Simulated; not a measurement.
## Simulated STM of CN on 1T-SnS2, other site

The cell holds 29 atoms: 18 S, 9 Sn, 1 C and 1 N. Its edges and angles: a = 11.100 Å, b = 11.100 Å, c = 23.050 Å, α = 90.0°, β = 90.0°, γ = 120.0°. Vacuum lies along c.

- method: plane-wave DFT, PBE-D3(BJ), built-in PAW; Tersoff-Hamann images (and 1 further level or step)
- program: unnamed code
- settings of one run: cutoff 420 eV, 6×6×1 k-mesh, Fermi-Dirac occupations, smearing width 0.05 eV, collinear spin, surface CN on 1T-SnS2, other site, biases (-0.8, -2, -3, 0.8, 2, 3) V, heights (3.5) Å, PAW set soft 2, starting moments on C, summing to 1 μB
- cost: 4 runs, 13 min in all on 4 threads of AMD EPYC 9R14 (Zen 4), shared host (the runs of this entry)
- notes: The run is spin-polarised, with a total moment of 0.90 μB a cell (absolute 1.02). The program’s warnings: xc potential rough in thin density. The in-plane cell was held at the value typed in, not relaxed, and the relaxation gained so much energy that the layers are far from their start; the cell may be too small for them. Spin-orbit coupling is left out, which matters for the bands of elements this heavy.
- filled states, sample bias -2 V, setpoint the mean density at 3.5 Å: corrugation 2.2 Å, highest over N
- filled states, sample bias -3 V, setpoint the mean density at 3.5 Å: corrugation 2.3 Å, highest over N
- empty states, sample bias +2 V, setpoint the mean density at 3.5 Å: corrugation 2.1 Å, highest over N
- empty states, sample bias +3 V, setpoint the mean density at 3.5 Å: corrugation 1.8 Å, highest over N

The bright spots lie over N in the filled states and over N in the empty states, with corrugations from 1.8 to 2.3 Å. Between 3 and 5 Å the density falls as exp(−2κz) with κ from 1.33 to 1.63 Å⁻¹, so the current drops by a factor of 14 to 26 per ångström.

[Hosts, paths, dates, database ids (printed as entryN), source tags and the programs' standing remarks are cut or masked in the printed files.]
